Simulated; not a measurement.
**YC (hypothetical, Fm-3m): a volume series of phonon spectra**

Wanted: mode Grüneisen parameters of YC (hypothetical) and a free-energy fit over volumes. The crystal structure is hypothetical: it was made by swapping elements on a known structure type.

Calculated with an electronic-structure code; DFT PBEsol, scalar-relativistic, plane waves, PAW.

Report form: the programs' logs are mostly left out.

### Step 1. Set-up

Symmetry: Fm-3m, No. 225, cubic system. Conventional cell: a = 5.090 Å, b = 5.090 Å, c = 5.090 Å, α = 90.00°, β = 90.00°, γ = 90.00°. Nearest to Y lie 6 C at 2.54 Å. C has 6 Y at 2.54 Å nearest. Farther neighbours are not listed.

Coordinates:

```cif
data_structure
_symmetry_space_group_name_H-M 'P 1'
_symmetry_Int_Tables_number 1
_cell_length_a 3.5990
_cell_length_b 3.5990
_cell_length_c 3.5990
_cell_angle_alpha 60.000
_cell_angle_beta 60.000
_cell_angle_gamma 60.000
_cell_volume 32.96
loop_
_atom_site_label
_atom_site_type_symbol
_atom_site_fract_x
_atom_site_fract_y
_atom_site_fract_z
_atom_site_occupancy
Y1 Y 0.00000 0.00000 0.00000 1
C2 C 0.50000 0.50000 0.50000 1
```

### Step 2. Probe on a coarse mesh

A cheap single point shows whether the cell is a metal or an insulator and how far it is from rest; that sets the k-mesh and the occupations of what follows.

input.yaml

```yaml
crystal:
  lattice:
    - [0.0, 2.54487, 2.54487]
    - [2.54487, 0.0, 2.54487]
    - [2.54487, 2.54487, 0.0]
  atoms:
    - { symbol: "Y", position: [0.0, 0.0, 0.0] }
    - { symbol: C, position: [0.5, 0.5, 0.5] }
kpoints:
  mp_grid: { grid: [6, 6, 6] }
hamiltonian:
  xc: pbesol
scf:
  occupations: { method: gaussian, width: 0.1 }
output:
  forces: true
  stress: true
  eigenvalues: true
```

On the command line:

```bash
$ dft run input.yaml --threads 4 --pin off --max-ram 8192MiB --backend cpu --events-out ev --progress --plain --runs-dir out
```

The job ended after 0.3 s (4 threads of Arm Neoverse V2, shared host; peak memory 0.27 GiB).

This step gave:

```yaml
pressure: -4.243 GPa
volume_per_atom: 16.48 Å³
gap_on_the_k_mesh: 0 eV
```

The start is under -4.2 GPa at this level and looks like a metal on this mesh.

### Step 3. Relaxation

The vibrations must be taken about the equilibrium of this functional, not about the starting cell, so the structure is relaxed.

input.yaml: that of step 2 with these lines changed.

```diff
@@ -9,3 +9,3 @@
 kpoints:
-  mp_grid: { grid: [6, 6, 6] }
+  mp_grid: { grid: [14, 14, 14] }
 hamiltonian:
@@ -18 +18,6 @@
   eigenvalues: true
+relax:
+  adjacent_minimum: "off"
+  f_tol: 0.005
+  max_steps: 80
+  cell: { stress_tol: 0.05 }
```

Elapsed: 3 s, on 4 threads; peak memory 0.35 GiB.

The steps of the relaxation:

| step | energy less that of the first step (eV) | largest force component (eV/Å) | pressure (GPa) | volume (Å³) |
| --- | --- | --- | --- | --- |
| 1 | 0.0000 | 0.0000 | -4.23 | 32.96 |
| 2 | 0.0147 | 0.0000 | 7.13 | 30.37 |
| 3 | -0.0157 | 0.0000 | -0.32 | 31.95 |
| 4 | -0.0158 | 0.0000 | 0.02 | 31.87 |
| 5* | -0.0150 | 0.0000 | -0.03 | 31.87 |

Relaxation steps marked * repeat the geometry before them on a plane-wave basis chosen anew for their cell, so energy and pressure can jump there. Relaxation step 2 was tried and not accepted.

The run keeps the 48 symmetry operations that it works with, so distortions that break them were not tested.

| conventional cell, symmetrised | before | after | change |
| --- | --- | --- | --- |
| a (Å) | 5.090 | 5.033 | -1.1 % |
| b (Å) | 5.090 | 5.033 | -1.1 % |
| c (Å) | 5.090 | 5.033 | -1.1 % |
| volume (Å³/atom) | 16.48 | 15.93 | -3.3 % |

Final coordinates:

```cif
data_structure
_symmetry_space_group_name_H-M 'P 1'
_symmetry_Int_Tables_number 1
_cell_length_a 3.5587
_cell_length_b 3.5587
_cell_length_c 3.5587
_cell_angle_alpha 60.000
_cell_angle_beta 60.000
_cell_angle_gamma 60.000
_cell_volume 31.87
loop_
_atom_site_label
_atom_site_type_symbol
_atom_site_fract_x
_atom_site_fract_y
_atom_site_fract_z
_atom_site_occupancy
Y1 Y 0.00000 0.00000 0.00000 1
C2 C 0.50000 0.50000 0.50000 1
```

This step gave:

```
pressure        : -0.02561 GPa
volume per atom : 15.93 Å³
```

The relaxation ends with a pressure of -0.03 GPa.

### Step 4. Tight relaxation

The thresholds are tightened for a last relaxation ahead of the phonons, and where mesh or smearing change with them the cell follows.

input.yaml

```yaml
crystal:
  lattice:
    - [0.0, 2.5163843632, 2.5163843632]
    - [2.5163843632, 0.0, 2.5163843632]
    - [2.5163843632, 2.5163843632, 0.0]
  atoms:
    - { symbol: "Y", position: [0.0, 0.0, 0.0] }
    - { symbol: C, position: [0.5, 0.5, 0.5] }
kpoints:
  mp_grid: { grid: [16, 16, 16] }
hamiltonian:
  xc: pbesol
scf:
  occupations: { method: methfessel_paxton, width: 0.15 }
output:
  forces: true
  stress: true
  eigenvalues: true
relax:
  adjacent_minimum: "off"
  f_tol: 0.001
  max_steps: 60
  cell: { stress_tol: 0.01 }
```

It took 1.6 s on 4 threads; peak memory 0.36 GiB; 5.6 s of CPU time.

Little changed from the start: no atom moved by 0.005 Å and no cell edge by 0.1 %.

This step gave:

```
pressure : -0.005940 GPa
```

The residual pressure is -0.0059 GPa, small enough for phonons.

### Step 5. Lattice dynamics at this volume, V/V0 1

Phonons at this volume give one point of F(V, T); meshes stay fixed along the series.

input.yaml, the sections that differ from step 4:

```yaml
output:
  eigenvalues: true
phonons:
  method: dfpt
  qmesh: [4, 4, 4]
  temperatures: { t_max: 1000, t_step: 50 }
  qpath:
    path:
      - [[0.0, 0.0, 0.0], [0.5, 0.0, 0.5], [0.625, 0.25, 0.625]]
      - [[0.375, 0.375, 0.75], [0.0, 0.0, 0.0], [0.5, 0.5, 0.5], [0.5, 0.25, 0.75], [0.5, 0.0, 0.5]]
    npoints: 10
# crystal, kpoints, hamiltonian, scf: as in step 4
# relax: removed
```

Wall time 3.7 min (4 threads); peak memory 3.4 GiB.

This step gave:

| Item | Value |
| --- | --- |
| Γ frequencies | 0, 0, 0, 336.1, 336.1, 336.1 cm⁻¹ (negative: imaginary) |
| lowest frequency on the path | 0 cm⁻¹ |
| zero-point energy | 0.09246 eV/cell |
| point group | m-3m |
| highest frequency | 446.3 cm⁻¹ |
| Debye temperature from the second moment | 495 K |

No LO-TO term. Phonon branches along the path, in cm⁻¹:

| point | branch 1 | branch 2 | branch 3 | branch 4 | branch 5 | branch 6 |
| --- | --- | --- | --- | --- | --- | --- |
| Γ | 0 | 0 | 0 | 336 | 336 | 336 |
| halfway | 103 | 103 | 181 | 332 | 332 | 344 |
| X | 131 | 131 | 232 | 322 | 322 | 391 |
| halfway | 133 | 148 | 228 | 311 | 314 | 388 |
| U | 140 | 177 | 213 | 297 | 315 | 380 |
| jump to K | 140 | 177 | 213 | 297 | 315 | 380 |
| halfway | 119 | 133 | 183 | 264 | 326 | 384 |
| Γ | 0 | 0 | 0 | 336 | 336 | 336 |
| halfway | 107 | 107 | 167 | 297 | 297 | 361 |
| L | 160 | 160 | 209 | 321 | 321 | 446 |
| halfway | 157 | 173 | 207 | 292 | 334 | 404 |
| W | 152 | 193 | 193 | 246 | 354 | 354 |
| halfway | 142 | 153 | 222 | 285 | 324 | 384 |
| X | 131 | 131 | 232 | 322 | 322 | 391 |

Tetrahedra on 24 24 24, mean over bins of 5 cm⁻¹. Table of phonon density of states by wavenumber; read off at these points:

| wavenumber (cm⁻¹) | phonon density of states (1/cm⁻¹/cell) |
| --- | --- |
| 2 | 1.0e-5 |
| 12 | 1.1e-4 |
| 28 | 6.4e-4 |
| 38 | 0.00104 |
| 52 | 0.00171 |
| 62 | 0.00225 |
| 72 | 0.00281 |
| 88 | 0.00392 |
| 98 | 0.00497 |
| 112 | 0.00721 |
| 122 | 0.00975 |
| 132 | 0.0208 |
| 148 | 0.0418 |
| 152 | 0.065 |
| 158 | 0.0435 |
| 172 | 0.0217 |
| 182 | 0.0169 |
| 192 | 0.0123 |
| 208 | 0.0491 |
| 218 | 0.00998 |
| 232 | 8.9e-4 |
| 242 | 0 |
| 258 | 0.00232 |
| 268 | 0.0109 |
| 278 | 0.0211 |
| 288 | 0.0250 |
| 292 | 0.0226 |
| 302 | 0.0168 |
| 318 | 0.0267 |
| 328 | 0.0484 |
| 338 | 0.0210 |
| 352 | 0.00815 |
| 362 | 0.00517 |
| 378 | 0.0127 |
| 388 | 0.0226 |
| 392 | 0.0266 |
| 398 | 0.0221 |
| 412 | 0.00822 |
| 422 | 0.00488 |
| 438 | 0.00205 |
| 448 | 3.0e-5 |

Harmonic. Thermo, by row:

| T (K) | F_vib (meV/atom) | S (J/mol-atom/K) | C_V (J/mol-atom/K) |
| --- | --- | --- | --- |
| 0 | 46.23 | 0 | 0 |
| 50 | 46.09 | 1.103 | 3.124 |
| 100 | 44.44 | 5.608 | 10.58 |
| 150 | 40.14 | 10.98 | 15.85 |
| 200 | 33.12 | 16.01 | 18.95 |
| 250 | 23.65 | 20.45 | 20.78 |
| 300 | 12.03 | 24.34 | 21.91 |
| 350 | -1.5 | 27.78 | 22.65 |
| 400 | -16.7 | 30.84 | 23.15 |
| 450 | -33.41 | 33.59 | 23.51 |
| 500 | -51.47 | 36.08 | 23.77 |
| 550 | -70.77 | 38.36 | 23.97 |
| 600 | -91.2 | 40.45 | 24.12 |
| 650 | -112.7 | 42.38 | 24.24 |
| 700 | -135.1 | 44.18 | 24.33 |
| 750 | -158.4 | 45.87 | 24.41 |
| 800 | -182.6 | 47.44 | 24.47 |
| 850 | -207.6 | 48.93 | 24.52 |
| 900 | -233.3 | 50.33 | 24.57 |
| 950 | -259.8 | 51.66 | 24.61 |
| 1000 | -286.9 | 52.92 | 24.64 |

The modes has structure finer than the step of the table below, so its rows give means over 20 cm⁻¹, whole bins alone (the curve runs from -10 to 468 cm⁻¹). Peaks (cm⁻¹: height): C 287.7: 0.0227, 326.8: 0.0415, 390.0: 0.0232; Y 152.4: 0.0538, 206.5: 0.0389.

Phonopy on the run's constants, 19x19x19 mesh, Gaussian sigma 3.4 cm⁻¹. Modes against wavenumber; means over each step; values in 1/cm⁻¹/cell:

| wavenumber (cm⁻¹) | C | Y |
| --- | --- | --- |
| 0 | 3.5e-6 | 2.3e-5 |
| 20 | 4.4e-5 | 3.1e-4 |
| 40 | 1.4e-4 | 0.00100 |
| 60 | 2.6e-4 | 0.00182 |
| 80 | 4.0e-4 | 0.00297 |
| 100 | 5.8e-4 | 0.00479 |
| 120 | 9.0e-4 | 0.00889 |
| 140 | 0.00255 | 0.0291 |
| 160 | 0.00137 | 0.0362 |
| 180 | 6.6e-4 | 0.0172 |
| 200 | 6.0e-4 | 0.0279 |
| 220 | 1.9e-4 | 0.0115 |
| 240 | 1.8e-4 | 5.3e-4 |
| 260 | 0.00514 | 2.6e-4 |
| 280 | 0.0202 | 0.00118 |
| 300 | 0.0175 | 0.00125 |
| 320 | 0.0310 | 0.00291 |
| 340 | 0.0200 | 0.00148 |
| 360 | 0.00709 | 2.7e-4 |
| 380 | 0.0149 | 2.0e-4 |
| 400 | 0.0184 | 1.2e-4 |
| 420 | 0.00606 | 1.7e-5 |
| 440 | 0.00165 | 0 |

No LO-TO term. The modes at Γ (shares of kinetic energy by element, %):

| mode | frequency (cm⁻¹) | symmetry | Y % | C % |
| --- | --- | --- | --- | --- |
| 1 | 0.0 | T1u | 88 | 12 |
| 2 | 0.0 | T1u | 88 | 12 |
| 3 | 0.0 | T1u | 88 | 12 |
| 4 | 336.1 | T1u | 12 | 88 |
| 5 | 336.1 | T1u | 12 | 88 |
| 6 | 336.1 | T1u | 12 | 88 |

Displacements in mode 4 (336.1 cm⁻¹), the largest set to 1:
```
Y1   0.00 -0.14  0.00
C2   0.00  1.00  0.02
```

No mode is imaginary beyond numerical noise at the solved wavevectors.

### Step 6. Single point at a scaled cell, V/V0 1.015

Symmetry fixes every atom, so a single point at the scaled cell gives the energy and pressure of this member.

The cell differs from the one that the last finished run ended in (a 3.559 → 3.576 Å, b 3.559 → 3.576 Å, c 3.559 → 3.576 Å).

input.yaml, the sections that differ from step 5:

```yaml
crystal:
  lattice:
    - [0.0, 2.5289038945, 2.5289038945]
    - [2.5289038945, 0.0, 2.5289038945]
    - [2.5289038945, 2.5289038945, 0.0]
  atoms:
    - { symbol: "Y", position: [0.0, 0.0, 0.0] }
    - { symbol: C, position: [0.5, 0.5, 0.5] }
output:
  forces: true
  stress: true
  eigenvalues: true
  write_density: true
  write_potential: true
  elf: true
  volumetric_format: npy
# kpoints, hamiltonian, scf: as in step 5
# phonons: removed
```

Wall time 0.94 s (4 threads); peak memory 0.35 GiB; 3.1 s of CPU time.

This step gave:

| Property | Result |
| --- | --- |
| pressure | -1.932 GPa |
| volume per atom | 16.17 Å³ |

Valence density in the ac plane of the conventional cell at fractional y = 0.000, with atoms of Y and C within 0.2 Å of it. It is the smooth field of the valence electrons, not physical close to the nuclei.

Values in e/Å³, 14 rows by 14 columns, each cell a mean:
```
3.6 2.9 1.1 0.3 0.4 0.9 1.5 1.6 1.2 0.6 0.3 0.6 2.1 3.5
2.4 1.5 0.5 0.2 0.3 0.5 0.9 1.0 0.7 0.4 0.2 0.3 1.0 2.1
0.7 0.4 0.2 0.1 0.2 0.3 0.4 0.4 0.3 0.2 0.1 0.1 0.3 0.6
0.3 0.3 0.2 0.1 0.1 0.2 0.3 0.4 0.3 0.2 0.1 0.1 0.2 0.3
0.6 0.5 0.3 0.2 0.2 0.5 1.1 1.3 0.8 0.3 0.2 0.2 0.4 0.6
1.3 0.9 0.5 0.3 0.4 1.5 2.9 3.2 2.2 0.8 0.3 0.3 0.7 1.2
1.6 1.3 0.6 0.3 0.7 2.4 3.6 3.4 3.2 1.3 0.4 0.4 1.0 1.6
1.6 1.2 0.6 0.3 0.6 2.1 3.5 3.6 2.9 1.1 0.3 0.4 0.9 1.5
1.0 0.7 0.4 0.2 0.3 1.0 2.1 2.4 1.5 0.5 0.2 0.3 0.5 0.9
0.4 0.3 0.2 0.1 0.1 0.3 0.6 0.7 0.4 0.2 0.1 0.2 0.3 0.4
0.4 0.3 0.2 0.1 0.1 0.2 0.3 0.3 0.3 0.2 0.1 0.1 0.2 0.3
1.3 0.8 0.3 0.2 0.2 0.4 0.6 0.6 0.5 0.3 0.2 0.2 0.5 1.1
3.2 2.2 0.8 0.3 0.3 0.7 1.2 1.3 0.9 0.5 0.3 0.4 1.5 2.9
3.4 3.2 1.3 0.4 0.4 1.0 1.6 1.6 1.3 0.6 0.3 0.7 2.4 3.6
```
Columns run along a (5.1 Å), rows up along c (5.1 Å), edges of the conventional cell, whose origin can differ from the input's. Atoms in or near the plane, at fractional coordinates: Y at (0.00, 0.00), Y at (0.50, 0.50), C at (0.50, 0.00), C at (0.00, 0.50).

Electrostatic potential energy in the ac plane of the conventional cell at fractional y = 0.000, with atoms of Y and C within 0.2 Å of it. With pseudopotentials it is smooth inside the atoms' cores, unlike the true potential.

Ten even steps from '_' (-50 eV) to '@' (12 eV), each cell a mean:
```
__..++%%@@##..__==@@@@##--__
::==##@@@@@@##**%%@@@@%%++--
##%%@@@@@@@@@@@@@@@@@@@@%%##
@@@@@@@@@@@@%%%%@@@@@@@@@@@@
%%@@@@@@@@##++++**%%@@@@@@@@
--**@@@@%%==....::**@@@@%%==
__--%%@@##::____..++%%@@**__
__==@@@@##--____..++%%@@##..
**%%@@@@%%++--::==##@@@@@@##
@@@@@@@@@@%%####%%@@@@@@@@@@
%%@@@@@@@@@@@@@@@@@@@@@@@@%%
++**%%@@@@@@@@%%@@@@@@@@##++
..::**@@@@%%==--**@@@@%%==..
__..++%%@@**____--%%@@##::__
```
Columns run along a (5.1 Å; values clipped at the 3rd and 97th percentile), rows up along c (5.1 Å), edges of the conventional cell, whose origin can differ from the input's. Atoms in or near the plane, at fractional coordinates: Y at (0.00, 0.00), Y at (0.50, 0.50), C at (0.50, 0.00), C at (0.00, 0.50).

ELF in the ac plane of the conventional cell at fractional y = 0.000, with atoms of Y and C within 0.2 Å of it. It is the smooth field of the valence electrons, not physical close to the nuclei.

Values, 14 rows by 14 columns, each cell a mean:
```
0.68 0.82 0.64 0.25 0.56 0.77 0.51 0.40 0.71 0.73 0.33 0.41 0.80 0.74
0.82 0.74 0.38 0.17 0.51 0.76 0.77 0.76 0.79 0.67 0.29 0.22 0.60 0.80
0.46 0.31 0.12 0.13 0.34 0.51 0.56 0.57 0.54 0.43 0.20 0.10 0.22 0.41
0.34 0.31 0.25 0.17 0.13 0.17 0.25 0.28 0.21 0.14 0.13 0.20 0.29 0.33
0.73 0.71 0.58 0.25 0.12 0.38 0.64 0.69 0.52 0.22 0.14 0.43 0.67 0.73
0.63 0.77 0.71 0.31 0.31 0.74 0.82 0.80 0.80 0.52 0.21 0.54 0.79 0.71
0.20 0.63 0.73 0.34 0.46 0.82 0.68 0.53 0.80 0.69 0.28 0.57 0.76 0.40
0.40 0.71 0.73 0.33 0.41 0.80 0.74 0.68 0.82 0.64 0.25 0.56 0.77 0.51
0.76 0.79 0.67 0.29 0.22 0.60 0.80 0.82 0.74 0.38 0.17 0.51 0.76 0.77
0.57 0.54 0.43 0.20 0.10 0.22 0.41 0.46 0.31 0.12 0.13 0.34 0.51 0.56
0.28 0.21 0.14 0.13 0.20 0.29 0.33 0.34 0.31 0.25 0.17 0.13 0.17 0.25
0.69 0.52 0.22 0.14 0.43 0.67 0.73 0.73 0.71 0.58 0.25 0.12 0.38 0.64
0.80 0.80 0.52 0.21 0.54 0.79 0.71 0.63 0.77 0.71 0.31 0.31 0.74 0.82
0.53 0.80 0.69 0.28 0.57 0.76 0.40 0.20 0.63 0.73 0.34 0.46 0.82 0.68
```
Columns run along a (5.1 Å), rows up along c (5.1 Å), edges of the conventional cell, whose origin can differ from the input's. Atoms in or near the plane, at fractional coordinates: Y at (0.00, 0.00), Y at (0.50, 0.50), C at (0.50, 0.00), C at (0.00, 0.50).

### Step 7. Lattice dynamics at this volume, V/V0 1.015

input.yaml, the sections that differ from step 6:

```yaml
output:
  eigenvalues: true
phonons:
  method: dfpt
  qmesh: [4, 4, 4]
  temperatures: { t_max: 1000, t_step: 50 }
  qpath:
    path:
      - [[0.0, 0.0, 0.0], [0.5, 0.0, 0.5], [0.625, 0.25, 0.625]]
      - [[0.375, 0.375, 0.75], [0.0, 0.0, 0.0], [0.5, 0.5, 0.5], [0.5, 0.25, 0.75], [0.5, 0.0, 0.5]]
    npoints: 10
# crystal, kpoints, hamiltonian, scf: as in step 6
```

It took 3.7 min on 4 threads; peak memory 3.4 GiB.

No mode is imaginary beyond numerical noise at the solved wavevectors. The highest zone-centre mode (no LO–TO term) moved by -2.5 % for a volume change of +1.5 %.

### Step 8. A cell at another volume, V/V0 0.985

The cell differs from the one that the last finished run ended in (a 3.576 → 3.541 Å, b 3.576 → 3.541 Å, c 3.576 → 3.541 Å).

input.yaml, the sections that differ from step 7:

```yaml
crystal:
  lattice:
    - [0.0, 2.5037390022, 2.5037390022]
    - [2.5037390022, 0.0, 2.5037390022]
    - [2.5037390022, 2.5037390022, 0.0]
  atoms:
    - { symbol: "Y", position: [0.0, 0.0, 0.0] }
    - { symbol: C, position: [0.5, 0.5, 0.5] }
output:
  forces: true
  stress: true
  eigenvalues: true
  write_density: true
  write_potential: true
  elf: true
  volumetric_format: npy
# kpoints, hamiltonian, scf: as in step 7
# phonons: removed
```

It took 0.91 s on 4 threads; peak memory 0.35 GiB.

The run ends at a pressure of 2.07 GPa.

### Step 9. Lattice dynamics at this volume, V/V0 0.985

The same q-mesh and k-mesh are kept at every volume, so that much of their error can cancel in the differences.

input.yaml, the sections that differ from step 8:

```yaml
output:
  eigenvalues: true
phonons:
  method: dfpt
  qmesh: [4, 4, 4]
  temperatures: { t_max: 1000, t_step: 50 }
  qpath:
    path:
      - [[0.0, 0.0, 0.0], [0.5, 0.0, 0.5], [0.625, 0.25, 0.625]]
      - [[0.375, 0.375, 0.75], [0.0, 0.0, 0.0], [0.5, 0.5, 0.5], [0.5, 0.25, 0.75], [0.5, 0.0, 0.5]]
    npoints: 10
# crystal, kpoints, hamiltonian, scf: as in step 8
```

Elapsed: 3.6 min, on 4 threads; peak memory 3.3 GiB.

No LO-TO term. The phonon branches at the labelled points (cm⁻¹):

| point | branch 1 | branch 2 | branch 3 | branch 4 | branch 5 | branch 6 |
| --- | --- | --- | --- | --- | --- | --- |
| Γ | 0 | 0 | 0 | 345 | 345 | 345 |
| halfway | 103 | 103 | 186 | 341 | 341 | 350 |
| X | 127 | 127 | 237 | 330 | 330 | 397 |
| halfway | 129 | 146 | 231 | 319 | 322 | 395 |
| U | 138 | 179 | 216 | 305 | 321 | 387 |
| jump to K | 138 | 179 | 216 | 305 | 321 | 387 |
| halfway | 119 | 137 | 188 | 271 | 334 | 391 |
| Γ | 0 | 0 | 0 | 345 | 345 | 345 |
| halfway | 110 | 110 | 170 | 304 | 304 | 368 |
| L | 164 | 164 | 215 | 330 | 330 | 454 |
| halfway | 160 | 175 | 211 | 298 | 343 | 411 |
| W | 156 | 194 | 194 | 250 | 363 | 363 |
| halfway | 142 | 150 | 226 | 292 | 333 | 391 |
| X | 127 | 127 | 237 | 330 | 330 | 397 |

No mode is imaginary beyond numerical noise at the solved wavevectors. The highest zone-centre mode (no LO–TO term) moved by +2.5 % for a volume change of -1.5 %.

### Step 10. A cell at another volume, V/V0 1.03

input.yaml, the sections that differ from step 9:

```yaml
crystal:
  lattice:
    - [0.0, 2.5413006803, 2.5413006803]
    - [2.5413006803, 0.0, 2.5413006803]
    - [2.5413006803, 2.5413006803, 0.0]
  atoms:
    - { symbol: "Y", position: [0.0, 0.0, 0.0] }
    - { symbol: C, position: [0.5, 0.5, 0.5] }
output:
  forces: true
  stress: true
  eigenvalues: true
# kpoints, hamiltonian, scf: as in step 9
# phonons: removed
```

Wall time 0.82 s (4 threads); peak memory 0.35 GiB.

The run ends at a pressure of -3.72 GPa.

### Step 11. Lattice dynamics at this volume, V/V0 1.03

input.yaml, the sections that differ from step 10:

```yaml
output:
  eigenvalues: true
phonons:
  method: dfpt
  qmesh: [4, 4, 4]
  temperatures: { t_max: 1000, t_step: 50 }
  qpath:
    path:
      - [[0.0, 0.0, 0.0], [0.5, 0.0, 0.5], [0.625, 0.25, 0.625]]
      - [[0.375, 0.375, 0.75], [0.0, 0.0, 0.0], [0.5, 0.5, 0.5], [0.5, 0.25, 0.75], [0.5, 0.0, 0.5]]
    npoints: 10
# crystal, kpoints, hamiltonian, scf: as in step 10
```

Elapsed: 4.7 min, on 4 threads; peak memory 3.4 GiB.

No mode is imaginary beyond numerical noise at the solved wavevectors. The highest zone-centre mode (no LO–TO term) moved by -5.0 % for a volume change of +3.0 %.

### Step 12. A cell at another volume, V/V0 0.97

The cell differs from the one that the last finished run ended in (a 3.594 → 3.523 Å, b 3.594 → 3.523 Å, c 3.594 → 3.523 Å).

input.yaml, the sections that differ from step 11:

```yaml
crystal:
  lattice:
    - [0.0, 2.4909646014, 2.4909646014]
    - [2.4909646014, 0.0, 2.4909646014]
    - [2.4909646014, 2.4909646014, 0.0]
  atoms:
    - { symbol: "Y", position: [0.0, 0.0, 0.0] }
    - { symbol: C, position: [0.5, 0.5, 0.5] }
output:
  forces: true
  stress: true
  eigenvalues: true
# kpoints, hamiltonian, scf: as in step 11
# phonons: removed
```

The job ended after 0.73 s (4 threads; peak memory 0.34 GiB).

The run ends at a pressure of 4.31 GPa.

[end of part 1 of 2]

[Logs are printed without paths, hosts, clocks, repeated set-up lines and the standing remarks that a program may print on its own settings, such as how far it seeks lower states.]

[Hosts, paths, dates, database ids (printed as entryN), source tags and the programs' standing remarks are cut or masked in the printed files.]

[A step with changed settings may run another functional than the one named; its input shows which.]

[Of the runs on displaced cells, only some may be shown.]
